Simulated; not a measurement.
# Amorphous HfO2: valence band and core levels, part 2 of 7

How wide do site differences make the core lines of amorphous HfO2? Spin–orbit coupling is left out of the bands throughout.

DFT, PBE, plane-wave PAW, scalar-relativistic; PAW set soft_1.

So far: The starting structure; Relaxation.

**3. Dynamics at 3500 K**

A short run with the thermostat set to 3500 K, starting from rest and too brief to equilibrate, lets the random network rearrange; the cutoff and mesh are cut down, since only a plausible structure is wanted. It starts from the last accepted geometry of the run before, which hadn't met its force target.

The input, input.yaml:

```yaml
crystal:
  lattice:
    - [8.3517684792, 0.0, 0.0]
    - [0.0, 8.3517684792, 0.0]
    - [0.0, 0.0, 8.3517684792]
  atoms:
    - { symbol: Hf, position: [0.50765524, 0.42679859, 0.37187393] }
    - { symbol: Hf, position: [0.37352939, 0.88778826, 0.50377378] }
    - { symbol: Hf, position: [0.93251807, 0.39524371, 0.85489475] }
    - { symbol: Hf, position: [0.82745086, 0.79176644, 0.97012387] }
    - { symbol: Hf, position: [0.77256655, 0.68902581, 0.57268949] }
    - { symbol: Hf, position: [0.31317523, 0.79353864, 0.0801726] }
    - { symbol: Hf, position: [0.99736445, 0.36911464, 0.49674725] }
    - { symbol: Hf, position: [0.23446902, 0.59327674, 0.72112452] }
    - { symbol: Hf, position: [0.18194087, 0.36096068, 0.14805846] }
    - { symbol: Hf, position: [0.5723401, 0.53089965, 0.97640829] }
    - { symbol: Hf, position: [0.78055648, 0.20201937, 1.20191311] }
    - { symbol: Hf, position: [0.6903551, 0.08057276, 0.63044983] }
    - { symbol: Hf, position: [0.01902866, 0.93178601, 0.27923463] }
    - { symbol: Hf, position: [0.34247321, 0.1792212, 0.82047282] }
    - { symbol: O, position: [0.33089399, 0.27670044, 0.31589573] }
    - { symbol: O, position: [0.35150591, 1.01000249, 0.97994575] }
    - { symbol: O, position: [0.13029755, 0.50429319, 0.93532586] }
    - { symbol: O, position: [0.67059989, 0.57976487, 0.75999305] }
    - { symbol: O, position: [0.44651118, 0.61516911, 0.20778198] }
    - { symbol: O, position: [0.25003818, 0.58104089, 0.24057683] }
    - { symbol: O, position: [0.99483816, 0.17069977, 0.34237515] }
    - { symbol: O, position: [0.1690709, 0.31577133, 0.68001933] }
    - { symbol: O, position: [0.60383978, 0.84497529, 0.49495194] }
    - { symbol: O, position: [0.81225168, 0.97611374, 0.14733598] }
    - { symbol: O, position: [0.97517155, 0.24763426, 0.04425566] }
    - { symbol: O, position: [0.75304554, 0.4862175, 0.44183325] }
    - { symbol: O, position: [0.38230969, 0.35417397, -0.02678451] }
    - { symbol: O, position: [0.8299823, 0.54859387, 1.00079726] }
    - { symbol: O, position: [0.39132287, 0.54997813, 0.54688777] }
    - { symbol: O, position: [0.38800309, 0.67369743, 0.88621219] }
    - { symbol: O, position: [1.064686, 0.81943818, 0.06302246] }
    - { symbol: O, position: [-0.01266019, 0.56332333, 0.66161089] }
    - { symbol: O, position: [0.215423, 0.82445736, 0.66045832] }
    - { symbol: O, position: [0.6243255, 0.75928386, 0.06766172] }
    - { symbol: O, position: [0.2630134, -0.08161026, 0.29705493] }
    - { symbol: O, position: [0.62586709, 0.36851668, 0.15436946] }
    - { symbol: O, position: [-0.05059204, 0.79497343, 0.44248114] }
    - { symbol: O, position: [0.03834314, 0.48866884, 0.29607729] }
    - { symbol: O, position: [0.44161246, 1.08269177, 0.62551866] }
    - { symbol: O, position: [0.65576878, 0.18697286, 0.4116667] }
    - { symbol: O, position: [0.79844898, 0.89470536, 0.75106548] }
    - { symbol: O, position: [0.85983179, 0.244914, 0.66539213] }
kpoints:
  mp_grid: { grid: [1, 1, 1] }
scf:
  occupations: { method: fermi_dirac, width: 0.1 }
  n_extra_bands: 27
hamiltonian:
  xc: pbe
  pseudopotentials: { kind: paw, paw: { folder: soft_1 } }
output:
  forces: true
basis:
  ecutwfc: 320
md:
  timestep: 1.5
  n_steps: 495
  ensemble: nvt_langevin
  temperature: 3500
  seed: 2
```

On the command line:

```bash
$ dft run input.yaml --threads 8 --pin off --max-ram 23552MiB --backend cpu --events-out ev --progress --plain --runs-dir out
```

Numbers of over 12 decimals in the logs are rounded to 6 here.

What it wrote:

```text
Warning: md: disabling space-group detection — thermal motion breaks the input geometry's symmetry, so no spatial operation reduces the k-mesh or symmetrises the density; time reversal is kept, so that k and −k are solved as one point where they differ and the mesh holds both, and exact exchange and, on two spinor components, a DFT+U term hold to it where the run has them: on two components no moment then forms, and  [...]
[...]
Crystal: 42 atoms, lattice volume = 582.553 Å³
Basis set: ecut = 320 eV, 7521 PW (Γ), exchange–correlation on 100×100×100 points (8 copies of the dense FFT grid, shifted against one another)
Bands: 293, of which v1, the nominal top of the filled ones, is band 266 counted from 1 (265 counted from 0)
Symmetry: 1 space group operations
k-points: 1
[...]
SCF iter   1: F=—  HF=-236068.831970 eV  |F-HF|=—  |Δ(HF+E_count)|=         —  Δρ=1.08e-1  dr2=9.98e1  ethr=3.10e-3  ⟨swp⟩=4.0  Hψ=957  notcnv=0
[...]
SCF iter  16: F=-236048.478612 eV  HF=-236048.478611 eV  |F-HF|=1.34e-8  |Δ(HF+E_count)|=   2.47e-8  Δρ=2.07e-6  dr2=3.55e-8  ethr=7.89e-12  ⟨swp⟩=2.0  Hψ=1066  notcnv=0
SCF 1 converged in 16 iterations: F = -236048.478612 eV  dr2 = 3.55e-8
[...]
md step     0: t =     0.00 fs  T =     0.0 K  F+E_penalty+E_count = -236048.47861151 eV  E_kin = 0.000000 eV  (16 SCF iters)
[...]
SCF iter   8: F=-236048.479901 eV  HF=-236048.479901 eV  |F-HF|=6.40e-10  |Δ(HF+E_count)|=   8.18e-9  Δρ=1.77e-6  dr2=2.20e-8  ethr=7.89e-12  ⟨swp⟩=2.0  Hψ=1065  notcnv=0
SCF 2 converged in 8 iterations: F = -236048.479901 eV  dr2 = 2.20e-8
md step     1: t =     1.50 fs  T =   121.8 K  F+E_penalty+E_count = -236048.47990052 eV  E_kin = 0.661166 eV  (8 SCF iters)
[...]
SCF iter  10: F=-236048.478452 eV  HF=-236048.478452 eV  |F-HF|=3.64e-9  |Δ(HF+E_count)|=  6.11e-10  Δρ=1.36e-6  dr2=1.12e-8  ethr=7.89e-12  ⟨swp⟩=4.0  Hψ=911  notcnv=0
SCF 3 converged in 10 iterations: F = -236048.478452 eV  dr2 = 1.12e-8
md step     2: t =     3.00 fs  T =   257.4 K  F+E_penalty+E_count = -236048.47845234 eV  E_kin = 1.397410 eV  (10 SCF iters)
[... from here on, the SCF cycles and remarks between the steps are left out ...]
md step     3: t =     4.50 fs  T =   384.5 K  F+E_penalty+E_count = -236048.45994210 eV  E_kin = 2.087332 eV  (9 SCF iters)
md step     4: t =     6.00 fs  T =   434.4 K  F+E_penalty+E_count = -236048.39811763 eV  E_kin = 2.358337 eV  (10 SCF iters)
md step     5: t =     7.50 fs  T =   473.0 K  F+E_penalty+E_count = -236048.30079166 eV  E_kin = 2.567985 eV  (8 SCF iters)
md step     6: t =     9.00 fs  T =   528.3 K  F+E_penalty+E_count = -236048.19629784 eV  E_kin = 2.868186 eV  (8 SCF iters)
md step     7: t =    10.50 fs  T =   603.2 K  F+E_penalty+E_count = -236048.07861858 eV  E_kin = 3.274855 eV  (8 SCF iters)
md step     8: t =    12.00 fs  T =   715.0 K  F+E_penalty+E_count = -236047.95091431 eV  E_kin = 3.881597 eV  (8 SCF iters)
md step     9: t =    13.50 fs  T =   844.7 K  F+E_penalty+E_count = -236047.80249391 eV  E_kin = 4.585694 eV  (8 SCF iters)
md step    10: t =    15.00 fs  T =   900.9 K  F+E_penalty+E_count = -236047.61158718 eV  E_kin = 4.891179 eV  (10 SCF iters)
md step    11: t =    16.50 fs  T =   944.0 K  F+E_penalty+E_count = -236047.41014877 eV  E_kin = 5.125126 eV  (8 SCF iters)
md step    12: t =    18.00 fs  T =   959.4 K  F+E_penalty+E_count = -236047.21431857 eV  E_kin = 5.208751 eV  (8 SCF iters)
md step    13: t =    19.50 fs  T =  1121.3 K  F+E_penalty+E_count = -236047.05432712 eV  E_kin = 6.087328 eV  (8 SCF iters)
md step    14: t =    21.00 fs  T =  1165.3 K  F+E_penalty+E_count = -236046.94150956 eV  E_kin = 6.326214 eV  (8 SCF iters)
md step    15: t =    22.50 fs  T =  1211.2 K  F+E_penalty+E_count = -236046.82547841 eV  E_kin = 6.575379 eV  (7 SCF iters)
md step    16: t =    24.00 fs  T =  1362.7 K  F+E_penalty+E_count = -236046.64812813 eV  E_kin = 7.397828 eV  (8 SCF iters)
md step    17: t =    25.50 fs  T =  1310.8 K  F+E_penalty+E_count = -236046.40294529 eV  E_kin = 7.116178 eV  (8 SCF iters)
md step    18: t =    27.00 fs  T =  1199.6 K  F+E_penalty+E_count = -236046.13915449 eV  E_kin = 6.512772 eV  (8 SCF iters)
md step    19: t =    28.50 fs  T =  1237.7 K  F+E_penalty+E_count = -236045.90720756 eV  E_kin = 6.719323 eV  (8 SCF iters)
md step    20: t =    30.00 fs  T =  1323.2 K  F+E_penalty+E_count = -236045.66317653 eV  E_kin = 7.183751 eV  (10 SCF iters)
md step    21: t =    31.50 fs  T =  1374.9 K  F+E_penalty+E_count = -236045.36255169 eV  E_kin = 7.464328 eV  (8 SCF iters)
md step    22: t =    33.00 fs  T =  1429.9 K  F+E_penalty+E_count = -236045.05814629 eV  E_kin = 7.762607 eV  (8 SCF iters)
md step    23: t =    34.50 fs  T =  1511.0 K  F+E_penalty+E_count = -236044.72105460 eV  E_kin = 8.203042 eV  (8 SCF iters)
md step    24: t =    36.00 fs  T =  1545.2 K  F+E_penalty+E_count = -236044.31928137 eV  E_kin = 8.388731 eV  (8 SCF iters)
md step    25: t =    37.50 fs  T =  1507.1 K  F+E_penalty+E_count = -236043.92195354 eV  E_kin = 8.181974 eV  (8 SCF iters)
md step    26: t =    39.00 fs  T =  1534.4 K  F+E_penalty+E_count = -236043.56638931 eV  E_kin = 8.330131 eV  (8 SCF iters)
md step    27: t =    40.50 fs  T =  1512.1 K  F+E_penalty+E_count = -236043.24683468 eV  E_kin = 8.208847 eV  (8 SCF iters)
md step    28: t =    42.00 fs  T =  1480.0 K  F+E_penalty+E_count = -236042.97753902 eV  E_kin = 8.034727 eV  (8 SCF iters)
md step    29: t =    43.50 fs  T =  1479.9 K  F+E_penalty+E_count = -236042.83117457 eV  E_kin = 8.034396 eV  (8 SCF iters)
md step    30: t =    45.00 fs  T =  1534.8 K  F+E_penalty+E_count = -236042.83383769 eV  E_kin = 8.332440 eV  (11 SCF iters)
md step    31: t =    46.50 fs  T =  1665.2 K  F+E_penalty+E_count = -236042.91882708 eV  E_kin = 9.040212 eV  (8 SCF iters)
md step    32: t =    48.00 fs  T =  1829.1 K  F+E_penalty+E_count = -236043.02559564 eV  E_kin = 9.930231 eV  (8 SCF iters)
md step    33: t =    49.50 fs  T =  1967.9 K  F+E_penalty+E_count = -236043.05694504 eV  E_kin = 10.683482 eV  (8 SCF iters)
md step    34: t =    51.00 fs  T =  2071.9 K  F+E_penalty+E_count = -236042.97259859 eV  E_kin = 11.247920 eV  (8 SCF iters)
md step    35: t =    52.50 fs  T =  2045.9 K  F+E_penalty+E_count = -236042.82353579 eV  E_kin = 11.107180 eV  (8 SCF iters)
md step    36: t =    54.00 fs  T =  2070.7 K  F+E_penalty+E_count = -236042.62977390 eV  E_kin = 11.241506 eV  (8 SCF iters)
md step    37: t =    55.50 fs  T =  1970.4 K  F+E_penalty+E_count = -236042.36621896 eV  E_kin = 10.697377 eV  (8 SCF iters)
md step    38: t =    57.00 fs  T =  2051.8 K  F+E_penalty+E_count = -236042.06916617 eV  E_kin = 11.139149 eV  (8 SCF iters)
md step    39: t =    58.50 fs  T =  2007.4 K  F+E_penalty+E_count = -236041.82275729 eV  E_kin = 10.897996 eV  (8 SCF iters)
[...]
md step    54: t =    81.00 fs  T =  2372.2 K  F+E_penalty+E_count = -236039.83825601 eV  E_kin = 12.878257 eV  (8 SCF iters)
md step    55: t =    82.50 fs  T =  2396.8 K  F+E_penalty+E_count = -236039.85276056 eV  E_kin = 13.012043 eV  (8 SCF iters)
md step    56: t =    84.00 fs  T =  2431.9 K  F+E_penalty+E_count = -236039.83558177 eV  E_kin = 13.202656 eV  (8 SCF iters)
md step    57: t =    85.50 fs  T =  2483.0 K  F+E_penalty+E_count = -236039.71918214 eV  E_kin = 13.479855 eV  (8 SCF iters)
md step    58: t =    87.00 fs  T =  2479.9 K  F+E_penalty+E_count = -236039.43305145 eV  E_kin = 13.463255 eV  (9 SCF iters)
md step    59: t =    88.50 fs  T =  2482.6 K  F+E_penalty+E_count = -236039.03740965 eV  E_kin = 13.477650 eV  (8 SCF iters)
md step    60: t =    90.00 fs  T =  2402.9 K  F+E_penalty+E_count = -236038.65520470 eV  E_kin = 13.045137 eV  (11 SCF iters)
md step    61: t =    91.50 fs  T =  2477.7 K  F+E_penalty+E_count = -236038.26960670 eV  E_kin = 13.451061 eV  (8 SCF iters)
md step    62: t =    93.00 fs  T =  2561.7 K  F+E_penalty+E_count = -236037.87750433 eV  E_kin = 13.907189 eV  (8 SCF iters)
md step    63: t =    94.50 fs  T =  2519.5 K  F+E_penalty+E_count = -236037.52707052 eV  E_kin = 13.678112 eV  (9 SCF iters)
md step    64: t =    96.00 fs  T =  2354.9 K  F+E_penalty+E_count = -236037.18910824 eV  E_kin = 12.784763 eV  (8 SCF iters)
md step    65: t =    97.50 fs  T =  2287.7 K  F+E_penalty+E_count = -236036.99949882 eV  E_kin = 12.419924 eV  (8 SCF iters)
SCF iter   1: F=—  HF=-236037.015169 eV  |F-HF|=—  |Δ(HF+E_count)|=         —  Δρ=8.12e-4  dr2=1.72e-3  ethr=3.84e-6  ⟨swp⟩=3.0  Hψ=748  notcnv=0  defer=9
[...]
SCF iter   8: F=-236037.015131 eV  HF=-236037.015131 eV  |F-HF|=1.51e-8  |Δ(HF+E_count)|=   2.15e-8  Δρ=2.42e-6  dr2=3.37e-8  ethr=7.89e-12  ⟨swp⟩=4.0  Hψ=909  notcnv=0
SCF 67 converged in 8 iterations: F = -236037.015131 eV  dr2 = 3.37e-8
md step    66: t =    99.00 fs  T =  2354.2 K  F+E_penal
```

Run time: 20 min. Hardware: 8 threads of Arm Neoverse V1, shared host; peak memory 0.76 GiB; 2.3 h of CPU time.

In the SCF lines HF is the Harris–Foulkes energy and dr2 the Hartree energy of the density residual, in eV; the loop may stop once dr2 is under the threshold and the program's other checks hold. Hψ counts applications of the Hamiltonian.

The trajectory, sampled:

```
time (fs)  T (K)  potential (meV/atom)
      0.0      0                   0.0
     49.5   1968                 129.1
     99.0   2354                 272.9
    148.5   3733                 212.8
    198.0   2905                 257.4
    247.5   3532                 275.9
    297.0   3729                 263.4
    346.5   3856                 269.9
    396.0   3770                 192.8
    445.5   4475                 155.8
    495.0   3382                 257.1
    544.5   2666                 324.5
    594.0   3390                 306.9
    643.5   3743                 193.7
    693.0   3337                 220.3
    742.5   3475                 195.6
```

Mean square displacement at the end: Hf 0.69 Å², O 2.2 Å².

The pair distribution g(r) has structure finer than the step of the table below, so its rows give means over 0.25 Å, whole bins alone (the curve runs from 0.0365 to 5.81 Å). Peaks (Å: height): O–O 2.594: 1.50, 2.814: 1.61, 3.033: 2.02, 3.325: 1.66, 3.764: 1.31, 5.298: 1.30, 5.590: 1.22; O–Hf 2.010: 5.46, 3.325: 0.842, 4.567: 1.66; Hf–Hf 3.033: 2.20, 3.398: 3.22, 3.764: 2.28, 4.129: 1.47, 4.421: 1.08, 4.787: 1.34, 5.737: 1.25.

From the last frames. Pair distribution g(r) against r; means over each step:

| r (Å) | O–O | O–Hf | Hf–Hf |
| --- | --- | --- | --- |
| 1.50 | 0 | 0 | 0 |
| 1.75 | 0 | 0.886 | 0 |
| 2.00 | 0.0580 | 4.07 | 0 |
| 2.25 | 0.634 | 2.35 | 0 |
| 2.50 | 1.22 | 0.993 | 0 |
| 2.75 | 1.35 | 0.368 | 0 |
| 3.00 | 1.63 | 0.264 | 1.18 |
| 3.25 | 1.39 | 0.587 | 1.08 |
| 3.50 | 1.07 | 0.375 | 2.24 |
| 3.75 | 1.05 | 0.852 | 2.11 |
| 4.00 | 0.926 | 1.03 | 1.22 |
| 4.25 | 0.768 | 1.30 | 0.724 |
| 4.50 | 0.735 | 1.33 | 0.713 |
| 4.75 | 0.739 | 1.28 | 0.977 |
| 5.00 | 0.993 | 1.24 | 0.670 |
| 5.25 | 1.15 | 1.01 | 0.573 |
| 5.50 | 1.08 | 0.963 | 1.13 |

Beyond half the shortest lattice vector, 4.2 Å, g(r) counts periodic images.

This step gave:

* free energy: -236040.2628 eV
* energy at zero smearing: -236040.2574 eV
* smearing term TS: 0.01083 eV
* Fermi energy: 12.45 eV
* gap by band count: 1.137 eV
* symmetry operations: 1

[end of part 2 of 7]

[Logs are printed without paths, hosts, clocks, repeated set-up lines and the standing remarks that a program may print on its own settings, such as how far it seeks lower states.]

[Hosts, paths, dates, database ids (printed as entryN), source tags and the programs' standing remarks are cut or masked in the printed files.]

[Maps of the electrostatic potential energy from the program leave out the sawtooth potential of an applied field or a dipole correction, so their vacuum need not be flat; work functions include it.]
